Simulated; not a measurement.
## SiC/Cd: a contact from a semiconductor to a metal

Is SiC/Cd a contact for electrons or for holes? The semiconductor is SiC zinc blende(111), undoped, with its far face capped by hydrogen, and the metal is Cd hcp(0001), in direct contact. After relaxation the nearest pair at the metal is Cd–Si at 3.07 Å, at a slant. The common net has a side of 3.097 Å, which strains the semiconductor by +0.0 % and the metal by +2.2 %, against typed lattice constants near PBE's. The first steps treat the bulk crystals alone.

Calculated with an electronic-structure code; PBE DFT, plane waves, PAW files, in the first sound run; inputs show where later runs differ.

### 1. The starting structure

Symmetry: F-43m, No. 216, cubic system. The conventional cell has a = 4.380 Å, b = 4.380 Å, c = 4.380 Å, α = 90.00°, β = 90.00°, γ = 90.00°. Si has 4 C at 1.90 Å nearest. Nearest to C lie 4 Si at 1.90 Å. Farther neighbours are not listed.

### 2. The strained electrode, 6 atoms, electrode SiC zinc blende(111)

The electrode is held to the junction's net and relaxed along the normal; its spacing is used for the ideal lead layers.

input.yaml reads:

```yaml
crystal:
  lattice:
    - [3.097, 0.0, 0.0]
    - [-1.5485, 2.6820806755, 0.0]
    - [0.0, 0.0, 7.5866014998]
  atoms:
    - { symbol: Si, position: [0.0, 0.0, 0.0] }
    - { symbol: C, position: [0.0, 0.0, 0.25] }
    - { symbol: Si, position: [0.3333333333, 0.6666666667, 0.3333333333] }
    - { symbol: C, position: [0.3333333333, 0.6666666667, 0.5833333333] }
    - { symbol: Si, position: [0.6666666667, 0.3333333333, 0.6666666667] }
    - { symbol: C, position: [0.6666666667, 0.3333333333, 0.9166666667] }
kpoints:
  mp_grid: { grid: [12, 12, 4] }
scf:
  occupations: { method: fermi_dirac, width: 0.1 }
  max_iter: 150
hamiltonian:
  xc: pbe
relax:
  f_tol: 0.01
  max_steps: 40
  cell: { fix: [a, b, angles] }
```

On the command line:

```bash
$ dft run input.yaml --threads 4 --pin off --max-ram 12288MiB --backend cpu --events-out ev --progress --plain --runs-dir out
```

Numbers of over 12 decimals in the logs are rounded to 6 here.

The log of the run:

```text
Engine: dft, aarch64-unknown-linux-gnu
Pseudopotentials: kind: paw
Pseudopotential: Si, paw, valence charge 4, recommended cutoff 420 eV (normal), Si.paw
Pseudopotential: C, paw, valence charge 4, recommended cutoff 420 eV (normal), C.paw
Functional definition: PBE
  parameter kappa = 0.804
  parameter beta = 0.066725
  exchange = pbe_x(kappa = kappa, mu = beta*pi^2/3)
  correlation = pbe_c(beta = beta)
Crystal: 6 atoms, lattice volume = 63.017 Å³
Basis set: ecut = 420 eV, 1225 PW (Γ), exchange–correlation on 48×48×108 points (8 copies of the dense FFT grid, shifted against one another)
Bands: 18, of which v1, the nominal top of the filled ones, is band 12 counted from 1 (11 counted from 0)
Symmetry: 18 space group operations
Space group: R3m (ITA 160), of the structure as read, at distance tolerance 4.0e-5 Å
k-points: 69 of 576 (time reversal used)
Non-local potential: Si, projectors of the file, l = 0: 2, l = 1: 2, l = 2: 2
Non-local potential: C, projectors of the file, l = 0: 2, l = 1: 2, l = 2: 1
PAW form: soft (Blöchl's): semilocal exchange-correlation on the pseudo side does not see the compensation charge
PAW one-centre angular grid: Si, 110 points (default); XC on 64 Gauss nodes
PAW one-centre angular grid: C, 110 points (default); XC on 64 Gauss nodes
Initial density: superposition of atomic densities (neutral atoms: chi_scale 0, normalization atom), corrected by the library's trained network
Initial wavefunctions: pseudopotential atomic-orbital guess
Functional: x = pbe(κ = 0.804, μ = 0.219515), c = pbe(β = 0.066725)
SCF iter   1: F=—  HF=-2661.480583 eV  |F-HF|=—  |Δ(HF+E_count)|=         —  Δρ=2.38e-3  dr2=3.80e-3  ethr=1.77e-3  ⟨swp⟩=5.7  Hψ=7146  notcnv=0
preconditioner: auto → none  [insulator: Δε(μ)=1.348 eV  Ē_g=11.854 eV  σ=0.100 eV  W_gap=1.00  n_scr=4 (ndim 8)  ℏωp=22.9 eV  f_vac=0.000  D(μ)=0.00/eV (n_scr^D=0)  ε∞_Penn≈4.7]
SCF iter   2: F=—  HF=-2661.480514 eV  |F-HF|=—  |Δ(HF+E_count)|=   6.86e-5  Δρ=5.54e-4  dr2=5.85e-5  ethr=1.58e-5  ⟨swp⟩=2.3  Hψ=2590  notcnv=0
SCF iter   3: F=—  HF=-2661.480679 eV  |F-HF|=—  |Δ(HF+E_count)|=   1.65e-4  Δρ=2.58e-4  dr2=1.20e-5  ethr=2.44e-7  ⟨swp⟩=2.8  Hψ=1980  notcnv=0
iter 4 did not close the SCF: its close was put off for the readings that it lacked (scf_convergence_deferred on its scf_iter line)
SCF iter   4: F=-2661.480725 eV  HF=-2661.480725 eV  |F-HF|=1.88e-7  |Δ(HF+E_count)|=   4.61e-5  Δρ=1.36e-5  dr2=5.17e-8  ethr=5.01e-8  ⟨swp⟩=2.0  Hψ=1946  notcnv=0
iter 5 did not close the SCF: its close was put off for the readings that it lacked (scf_convergence_deferred on its scf_iter line)
SCF iter   5: F=-2661.480725 eV  HF=-2661.480725 eV  |F-HF|=7.41e-10  |Δ(HF+E_count)|=   2.12e-7  Δρ=1.49e-6  dr2=9.24e-10  ethr=2.16e-10  ⟨swp⟩=2.0  Hψ=1968  notcnv=0
SCF iter   6: F=-2661.480725 eV  HF=-2661.480725 eV  |F-HF|=3.09e-11  |Δ(HF+E_count)|=  8.72e-10  Δρ=2.40e-7  dr2=2.16e-11  ethr=3.85e-12  ⟨swp⟩=1.4  Hψ=3467  notcnv=0
SCF 1 converged in 6 iterations: F = -2661.480725 eV  dr2 = 2.16e-11
  greatest PAW one-centre occupation: 0.643 electrons in one spin orbital (limit 2), on the C atom at site 5 (counted from 0), in its partial waves of l = 0
relax step   1: F+E_penalty+E_count = -2661.48072521 eV  Δ(F+E_penalty+E_count) = +0.000e0 eV  max|allowed force component| = 6.019e-4 eV/Å  Δτ_max = 0.0000 Å  P = -0.028 GPa  Ω = 63.017 Å³  fix = [a, b, alpha, beta, gamma]  reactions: a -0.015, b -0.015 GPa  (6 SCF iters, dr2 threshold 1.00e-7 eV, accepted)
Crystal: 6 atoms, lattice volume = 63.013 Å³
Initial density: handed on by an earlier stage of this run
Initial wavefunctions: those handed on with the density
iter 1 solved again at ethr=1.37e-9 eV; its pass at ethr=3.10e-3 eV (dr2=3.29e-7 eV) is discarded
SCF iter   1: F=—  HF=-2661.480711 eV  |F-HF|=—  |Δ(HF+E_count)|=         —  Δρ=2.20e-5  dr2=3.34e-7  ethr=1.37e-9  ⟨swp⟩=2.7  Hψ=6870  notcnv=0
preconditioner: auto → none  [insulator: Δε(μ)=1.373 eV  Ē_g=11.864 eV  σ=0.100 eV  W_gap=1.00  n_scr=4 (ndim 8)  ℏωp=22.9 eV  f_vac=0.000  D(μ)=0.00/eV (n_scr^D=0)  ε∞_Penn≈4.7]
SCF iter   2: F=—  HF=-2661.480735 eV  |F-HF|=—  |Δ(HF+E_count)|=   2.39e-5  Δρ=5.92e-6  dr2=1.72e-8  ethr=1.37e-9  ⟨swp⟩=2.0  Hψ=2070  notcnv=0
iter 3 did not close the SCF: its close was put off for the readings that it lacked (scf_convergence_deferred on its scf_iter line)
SCF iter   3: F=-2661.480735 eV  HF=-2661.480735 eV  |F-HF|=8.64e-11  |Δ(HF+E_count)|=   4.45e-9  Δρ=1.91e-6  dr2=1.30e-9  ethr=7.19e-11  ⟨swp⟩=2.1  Hψ=2054  notcnv=0
iter 4 did not close the SCF: its close was put off for the readings that it lacked (scf_convergence_deferred on its scf_iter line)
SCF iter   4: F=-2661.480735 eV  HF=-2661.480735 eV  |F-HF|=1.64e-11  |Δ(HF+E_count)|=  2.50e-11  Δρ=3.09e-7  dr2=2.37e-11  ethr=5.40e-12  ⟨swp⟩=2.0  Hψ=2072  notcnv=0
iter 5 did not close the SCF: its close was put off for the readings that it lacked (scf_convergence_deferred on its scf_iter line)
SCF iter   5: F=-2661.480735 eV  HF=-2661.480735 eV  |F-HF|=9.09e-13  |Δ(HF+E_count)|=  1.86e-11  Δρ=2.91e-8  dr2=3.26e-13  ethr=1.00e-12  ⟨swp⟩=1.0  Hψ=1242  notcnv=0
iter 6 did not close the SCF: its close was put off for the readings that it lacked (scf_convergence_deferred on its scf_iter line)
SCF iter   6: F=-2661.480735 eV  HF=-2661.480735 eV  |F-HF|=4.55e-13  |Δ(HF+E_count)|=  4.55e-13  Δρ=5.73e-9  dr2=1.10e-14  ethr=1.00e-12  ⟨swp⟩=1.0  Hψ=1242  notcnv=0
SCF iter   7: F=-2661.480735 eV  HF=-2661.480735 eV  |F-HF|=0.00e0  |Δ(HF+E_count)|=  1.36e-12  Δρ=1.24e-9  dr2=7.56e-16  ethr=1.00e-12  ⟨swp⟩=1.0  Hψ=2760  notcnv=0
SCF 2 converged in 7 iterations: F = -2661.480735 eV  dr2 = 7.56e-16
relax step   2: F+E_penalty+E_count = -2661.48073472 eV  Δ(F+E_penalty+E_count) = -9.504e-6 eV  max|allowed force component| = 1.022e-3 eV/Å  Δτ_max = 0.0000 Å  P = -0.011 GPa  Ω = 63.013 Å³  energy of the carried Pulay correction = +8.637e-6 eV  fix = [a, b, alpha, beta, gamma]  reactions: a -0.010, b -0.010 GPa  (7 SCF iters, dr2 threshold 7.10e-9 eV, accepted)
Initial wavefunctions: pseudopotential atomic-orbital guess (no wavefunctions were taken with the density)
iter 1 solved again at ethr=7.88e-8 eV; its pass at ethr=3.10e-3 eV (dr2=1.89e-5 eV) is discarded
SCF iter   1: F=—  HF=-2661.480711 eV  |F-HF|=—  |Δ(HF+E_count)|=         —  Δρ=4.10e-6  dr2=4.73e-9  ethr=7.88e-8  ⟨swp⟩=3.0  Hψ=10492  notcnv=0
eigensolver tolerance schedule: the retry pair's looser diagonalisation over-reported the residual by 3996.91 of it (diagonalisation noise at 0.11 of the residual, at the tolerance the schedule requests for it); recorded, not acted on — ethr = c·dr2/N_el stays at c = 1.0e-1
SCF iter   2: F=—  HF=-2661.480735 eV  |F-HF|=—  |Δ(HF+E_count)|=   2.40e-5  Δρ=2.24e-6  dr2=1.79e-9  ethr=1.97e-11  ⟨swp⟩=3.0  Hψ=2815  notcnv=0
SCF iter   3: F=—  HF=-2661.480735 eV  |F-HF|=—  |Δ(HF+E_count)|=  2.13e-10  Δρ=1.44e-6  dr2=6.54e-10  ethr=7.44e-12  ⟨swp⟩=1.0  Hψ=1242  notcnv=0
SCF iter   4: F=—  HF=-2661.480735 eV  |F-HF|=—  |Δ(HF+E_count)|=  4.27e-11  Δρ=9.20e-7  dr2=2.44e-10  ethr=2.73e-12  ⟨swp⟩=1.0  Hψ=1242  notcnv=0
SCF iter   5: F=—  HF=-2661.480735 eV  |F-HF|=—  |Δ(HF+E_count)|=  1.82e-12  Δρ=7.00e-7  dr2=1.37e-10  ethr=1.02e-12  ⟨swp⟩=1.0  Hψ=1242  notcnv=0
SCF iter   6: F=—  HF=-2661.480735 eV  |F-HF|=—  |Δ(HF+E_count)|=  9.09e-13  Δρ=5.39e-7  dr2=8.16e-11  ethr=1.00e-12  ⟨swp⟩=1.0  Hψ=1242  notcnv=0
iter 7 did not close the SCF: its close was put off for the readings that it lacked (scf_convergence_deferred on its scf_iter line)
SCF iter   7: F=-2661.480735 eV  HF=-2661.480735 eV  |F-HF|=1.82e-12  |Δ(HF+E_count)|=  9.09e-13  Δρ=2.86e-7  dr2=2.31e-11  ethr=1.00e-12  ⟨swp⟩=1.0  Hψ=1242  notcnv=0
iter 8 did not close the SCF: its close was put off for the readings that it lacked (scf_convergence_deferred on its scf_iter line)
SCF iter   8: F=-2661.480735 eV  HF=-2661.480735 eV  |F-HF|=4.55e-13  |Δ(HF+E_count)|=  9.09e-13  Δρ=1.04e-7  dr2=3.04e-12  ethr=1.00e-12  ⟨swp⟩=1.0  Hψ=1242  notcnv=0
iter 9 did not close the SCF: its close was put off for the readings that it lacked (scf_convergence_deferred on its scf_iter line)
SCF iter   9: F=-2661.480735 eV  HF=-2661.480735 eV  |F-HF|=4.55e-13  |Δ(HF+E_count)|=  9.09e-13  Δρ=3.64e-8  dr2=3.63e-13  ethr=1.00e-12  ⟨swp⟩=1.0  Hψ=1242  notcnv=0
iter 10 did not close the SCF: its close was put off for the readings that it lacked (scf_convergence_deferred on its scf_iter line)
SCF iter  10: F=-2661.480735 eV  HF=-2661.480735 eV  |F-HF|=1.36e-12  |Δ(HF+E_count)|=  4.55e-13  Δρ=3.81e-10  dr2=8.67e-17  ethr=1.00e-12  ⟨swp⟩=1.0  Hψ=1242  notcnv=0
SCF iter  11: F=-2661.480735 eV  HF=-2661.480735 eV  |F-HF|=9.09e-13  |Δ(HF+E_count)|=  9.09e-13  Δρ=4.02e-10  dr2=8.26e-17  ethr=1.00e-12  ⟨swp⟩=1.0  Hψ=2766  notcnv=0
SCF 3 converged in 11 iterations: F = -2661.480735 eV  dr2 = 8.26e-17
relax step   3: F+E_penalty+E_count = -2661.48073472 eV  Δ(F+E_penalty+E_count) = +2.274e-12 eV  max|allowed force component| = 1.022e-3 eV/Å  Δτ_max = 0.0000 Å  P = -0.012 GPa  Ω = 63.013 Å³  fix = [a, b, alpha, beta, gamma]  reactions: a -0.011, b -0.011 GPa  stress off target by 1.37e-2 GPa on what of the cell is left free  SCF on the basis re-selected at this cell (its energy is not comparable with the rows above)  (11 SCF iters)
basis re-selected at this cell: Δ(F+E_penalty+E_count) = +2.274e-12 eV, ΔP = -0.000 GPa vs the last step (what re-selecting the basis moved, of the pressure what is left beyond the Pulay correction that the steps carried, after the strain that the cell walked since its last selection, with what the two solves' SCF thresholds leave and, on support functions, any second-order correction that the steps lacked; it is no  [...]
SCF converged after 11 iterations
Free energy (F): -2661.480735 eV
Harris-Foulkes:  -2661.480735 eV  (|F-HF|=9.09e-13)
Internal energy: -2661.480680 eV  (E = F + TS)
E sigma→0 (E₀):  -2661.480708 eV
Entropy (-TS):   -0.000054 eV (-0.009 meV/atom)
Fermi energy:    10.071551 eV
--- Per-component energies (eV) ---
  E_band       = 82.509951
  E_kinetic    = 404.742827
  E_local      = -315.956988  (includes V_loc(G=0)·N_el)
  E_nonlocal   = 154.990211
  E_hartree    = 96.611039
  E_xc         = -315.708293
  E_vxc        = -327.066085  (∫ρ·V_xc dr)
  E_paw        = -1836.062422  (= ΣΔE_a)
  E_vpaw       = -27.422126  (= ΣTr[D̂ρ^β])
  E_aug_tail   = 0.000034  (compensation charges beyond the density's cutoff)
  E_ewald      = -850.097088
  E_smearing   = -0.000054  (= −TS)
  E_closure    = 0.000000  (closes the sum)
  Σ components = -2661.480735   (vs F -2661.480735, Δ=0.00e0)
--- Forces (eV/Å), atoms counted from 1 ---
  atom   1  Si    -0.00000000     0.00000000     0.00102225
  atom   2  C      0.00000000    -0.00000000    -0.00102214
  atom   3  Si    -0.00000000     0.00000000     0.00102225
  atom   4  C      0.00000000    -0.00000000    -0.00102214
  atom   5  Si    -0.00000000     0.00000000     0.00102225
  atom   6  C      0.00000000    -0.00000000    -0.00102214
  max |Σ_I F_I| component: 3.54e-7 eV/Å
--- Stress (GPa, compression-positive) ---
       -0.010601       0.000000      -0.000000
        0.000000      -0.010601      -0.000000
       -0.000000      -0.000000      -0.013740
  P = ⅓ Tr σ = -0.0116 GPa (-0.116 kbar)
--- Relaxed structure (2 steps of the walk, 2 accepted, 1 SCFs on fresh bases) ---
  F+E_penalty+E_count = -2661.48073472 eV   max|allowed force component| = 1.022e-3 eV/Å   (the final SCF, on the basis selected at the relaxed cell)
  cell:  # Å, volume = 63.0125 Å³
    - [3.097000, 0, 0]
    - [-1.548500, 2.682081, 0]
    - [0, 0, 7.586017]
  atoms:
    - { symbol: Si, position: [0, 0, -3.873759538431512e-6] }
    - { symbol: C, position: [0, 0, 0.250004] }
    - { symbol: Si, position: [0.333333, 0.666667, 0.333329] }
    - { symbol: C, position: [0.333333, 0.666667, 0.583337] }
    - { symbol: Si, position: [0.666667, 0.333333, 0.666663] }
    - { symbol: C, position: [0.666667, 0.333333, 0.916671] }
```

The job ended after 5.8 s (4 threads of Arm Neoverse V2, shared host; peak memory 0.42 GiB; 21 s of CPU time).

Little changed from the start: no atom moved by 0.005 Å and no cell edge by 0.1 %.

Numbers from this step:

- free energy: -2661.4807 eV
- Fermi energy: 10.07 eV
- pressure: -0.01165 GPa

### 3. The strained electrode, 2 atoms, electrode Cd hcp(0001)

System of this step: Cd. It takes space group P6_3/mmc (No. 194, hexagonal). Conventional cell: a = 3.097 Å, b = 3.097 Å, c = 5.612 Å, α = 90.00°, β = 90.00°, γ = 120.00°. Cd has 12 Cd at 3.10 to 3.33 Å nearest.

The electrode is held to the junction's net and relaxed along the normal; its spacing is used for the ideal lead layers.

input.yaml, the sections that differ from step 2:

```yaml
crystal:
  lattice:
    - [3.097, 0.0, 0.0]
    - [-1.5485, 2.6820806755, 0.0]
    - [0.0, 0.0, 5.6117722772]
  atoms:
    - { symbol: Cd, position: [0.0, 0.0, 0.0] }
    - { symbol: Cd, position: [0.3333333333, 0.6666666667, 0.5] }
kpoints:
  mp_grid: { grid: [12, 12, 6] }
# scf, hamiltonian, relax: as in step 2
```

The log of the run:

```text
[...]
Crystal: 2 atoms, lattice volume = 46.614 Å³
Basis set: ecut = 420 eV, 907 PW (Γ), exchange–correlation on 48×48×80 points (8 copies of the dense FFT grid, shifted against one another)
Bands: 24, of which v1, the nominal top of the filled ones, is band 20 counted from 1 (19 counted from 0)
Symmetry: 24 space group operations
[...]
k-points: 76 of 864
[...]
SCF iter   1: F=—  HF=-16508.894528 eV  |F-HF|=—  |Δ(HF+E_count)|=         —  Δρ=6.00e-4  dr2=1.10e-4  ethr=1.77e-3  ⟨swp⟩=5.6  Hψ=6995  notcnv=0
[...]
SCF iter   6: F=-16508.895151 eV  HF=-16508.895151 eV  |F-HF|=7.64e-11  |Δ(HF+E_count)|=   3.71e-8  Δρ=2.66e-6  dr2=2.79e-9  ethr=1.00e-10  ⟨swp⟩=1.9  Hψ=6083  notcnv=0
SCF 1 converged in 6 iterations: F = -16508.895151 eV  dr2 = 2.79e-9
[...]
relax step   1: F+E_penalty+E_count = -16508.89515131 eV  Δ(F+E_penalty+E_count) = +0.000e0 eV  max|allowed force component| = 1.295e-16 eV/Å  Δτ_max = 0.0000 Å  P = -0.816 GPa  Ω = 46.614 Å³  fix = [a, b, alpha, beta, gamma]  reactions: a -1.506, b -1.506 GPa  (6 SCF iters, dr2 threshold 1.00e-7 eV, accepted)
Crystal: 2 atoms, lattice volume = 46.876 Å³
Basis set: ecut = 420 eV, 919 PW (Γ), exchange–correlation on 48×48×80 points (8 copies of the dense FFT grid, shifted against one another)
[...]
SCF iter   4: F=-16508.895924 eV  HF=-16508.895924 eV  |F-HF|=2.43e-8  |Δ(HF+E_count)|=   9.10e-8  Δρ=1.12e-5  dr2=6.11e-8  ethr=5.00e-10  ⟨swp⟩=2.2  Hψ=6456  notcnv=0
SCF 2 converged in 4 iterations: F = -16508.895924 eV  dr2 = 6.11e-8
relax step   2: F+E_penalty+E_count = -16508.89592359 eV  Δ(F+E_penalty+E_count) = -7.723e-4 eV  max|allowed force component| = 1.110e-16 eV/Å  Δτ_max = 0.0000 Å  P = -1.009 GPa  Ω = 46.876 Å³  energy of the carried Pulay correction = -9.728e-5 eV  fix = [a, b, alpha, beta, gamma]  reactions: a -1.760, b -1.760 GPa  (4 SCF iters, dr2 threshold 2.00e-7 eV, accepted)
Crystal: 2 atoms, lattice volume = 48.684 Å³
Basis set: ecut = 420 eV, 943 PW (Γ), exchange–correlation on 48×48×80 points (8 copies of the dense FFT grid, shifted against one another)
[...]
SCF iter   5: F=-16508.894233 eV  HF=-16508.894233 eV  |F-HF|=6.37e-9  |Δ(HF+E_count)|=   2.50e-7  Δρ=1.68e-5  dr2=9.76e-8  ethr=5.00e-10  ⟨swp⟩=2.4  Hψ=6445  notcnv=0
SCF 3 converged in 5 iterations: F = -16508.894233 eV  dr2 = 9.76e-8
relax step   3: F+E_penalty+E_count = -16508.89423292 eV  Δ(F+E_penalty+E_count) = +1.691e-3 eV  max|allowed force component| = 7.401e-17 eV/Å  Δτ_max = 0.0000 Å  P = -2.146 GPa  Ω = 48.684 Å³  energy of the carried Pulay correction = -7.448e-4 eV  fix = [a, b, alpha, beta, gamma]  (5 SCF iters, dr2 threshold 2.00e-7 eV, rejected (line search))
[...]
relax step   4: F+E_penalty+E_count = -16508.89705139 eV  Δ(F+E_penalty+E_count) = -1.128e-3 eV  max|allowed force component| = 3.701e-17 eV/Å  Δτ_max = 0.0000 Å  P = -1.478 GPa  Ω = 47.558 Å³  energy of the carried Pulay correction = -3.460e-4 eV  fix = [a, b, alpha, beta, gamma]  reactions: a -2.273, b -2.273 GPa  (8 SCF iters, accepted)
[...]
relax step   5: F+E_penalty+E_count = -16508.89705436 eV  Δ(F+E_penalty+E_count) = -2.979e-6 eV  max|allowed force component| = 7.401e-17 eV/Å  Δτ_max = 0.0000 Å  P = -1.565 GPa  Ω = 47.693 Å³  energy of the carried Pulay correction = -3.947e-4 eV  fix = [a, b, alpha, beta, gamma]  reactions: a -2.352, b -2.352 GPa  (4 SCF iters, dr2 threshold 3.13e-8 eV, accepted)
[...]
SCF iter   6: F=-16508.897423 eV  HF=-16508.897423 eV  |F-HF|=3.64e-12  |Δ(HF+E_count)|=  3.64e-12  Δρ=4.27e-8  dr2=6.86e-13  ethr=1.00e-12  ⟨swp⟩=5.0  Hψ=6510  notcnv=0
SCF 6 converged in 6 iterations: F = -16508.897423 eV  dr2 = 6.86e-13
relax step   6: F+E_penalty+E_count = -16508.89742338 eV  Δ(F+E_penalty+E_count) = -3.690e-4 eV  max|allowed force component| = 6.939e-17 eV/Å  Δτ_max = 0.0000 Å  P = -1.569 GPa  Ω = 47.693 Å³  fix = [a, b, alpha, beta, gamma]  reactions: a -2.354, b -2.354 GPa  stress off target by 1.79e-3 GPa on what of the cell is left free  SCF on the basis re-selected at this cell (its energy is not comparable with the rows above)  (6 SCF iters)
basis re-selected at this cell: Δ(F+E_penalty+E_count) = -3.690e-4 eV, ΔP = -0.004 GPa vs the last step (what re-selecting the basis moved, of the pressure what is left beyond the Pulay correction that the steps carried, after the strain that the cell walked since its last selection, with what the two solves' SCF thresholds leave and, on support functions, any second-order correction that the steps lacked; it is no m [...]
SCF converged after 6 iterations
Free energy (F): -16508.897423 eV
[...]
Internal energy: -16508.871415 eV  (E = F + TS)
E sigma→0 (E₀):  -16508.884419 eV
Entropy (-TS):   -0.026008 eV (-13.004 meV/atom)
Fermi energy:    12.956690 eV
[...]
--- Stress (GPa, compression-positive) ---
       -2.354364      -0.000000       0.000000
        0.000000      -2.354364       0.000000
        0.000000       0.000000       0.001790
  P = ⅓ Tr σ = -1.5690 GPa (-15.690 kbar)
--- Relaxed structure (5 steps of the walk, 4 accepted, 1 SCFs on fresh bases) ---
[...]
cell:  # Å, volume = 47.6933 Å³
    - [3.097000, 0, 0.0]
    - [-1.548500, 2.682081, 0.0]
    - [0.0, 0.0, 5.741746]
  atoms:
    - { symbol: Cd, position: [9.251858539620045e-18, -5.088522196306338e-17, 0.0] }
    - { symbol: Cd, position: [0.333333, 0.666667, 0.5] }
```

Elapsed: 4.5 s, on 4 threads; peak memory 0.38 GiB.

Step by step:

| step | energy less that of the first step (eV) | largest force component (eV/Å) | pressure (GPa) | volume (Å³) |
| --- | --- | --- | --- | --- |
| 1 | 0.0000 | 0.0000 | -0.82 | 46.61 |
| 2 | -0.0008 | 0.0000 | -1.01 | 46.88 |
| 3 | 0.0009 | 0.0000 | -2.15 | 48.68 |
| 4 | -0.0019 | 0.0000 | -1.48 | 47.56 |
| 5 | -0.0019 | 0.0000 | -1.57 | 47.69 |
| 6* | -0.0023 | 0.0000 | -1.57 | 47.69 |

Relaxation steps marked * repeat the geometry before them on a plane-wave basis chosen anew for their cell, so energy and pressure can jump there. Relaxation step 3 was tried and not accepted.

Forces are held to the 24 operations that the run works with; a distortion that breaks them can't arise in this run.

```csv
"conventional cell, symmetrised",before,after,change
a (Å),3.097,3.097,-0.0 %
b (Å),3.097,3.097,-0.0 %
c (Å),5.612,5.742,+2.3 %
volume (Å³/atom),23.31,23.85,+2.3 %
```

The relaxed structure:

```cif
data_structure
_symmetry_space_group_name_H-M 'P 1'
_symmetry_Int_Tables_number 1
_cell_length_a 3.0970
_cell_length_b 3.0970
_cell_length_c 5.7417
_cell_angle_alpha 90.000
_cell_angle_beta 90.000
_cell_angle_gamma 120.000
_cell_volume 47.69
loop_
_atom_site_label
_atom_site_type_symbol
_atom_site_fract_x
_atom_site_fract_y
_atom_site_fract_z
_atom_site_occupancy
Cd1 Cd 0.00000 0.00000 0.00000 1
Cd2 Cd 0.33333 0.66667 0.50000 1
```

Numbers from this step:

| Item | Value |
| --- | --- |
| free energy | -16508.8974 eV |
| Fermi energy | 12.96 eV |
| pressure | -1.569 GPa |

[end of part 1 of 5]

[Logs are printed without paths, hosts, clocks, repeated set-up lines and the standing remarks that a program may print on its own settings, such as how far it seeks lower states.]

[Hosts, paths, dates, database ids (printed as entryN), source tags and the programs' standing remarks are cut or masked in the printed files.]
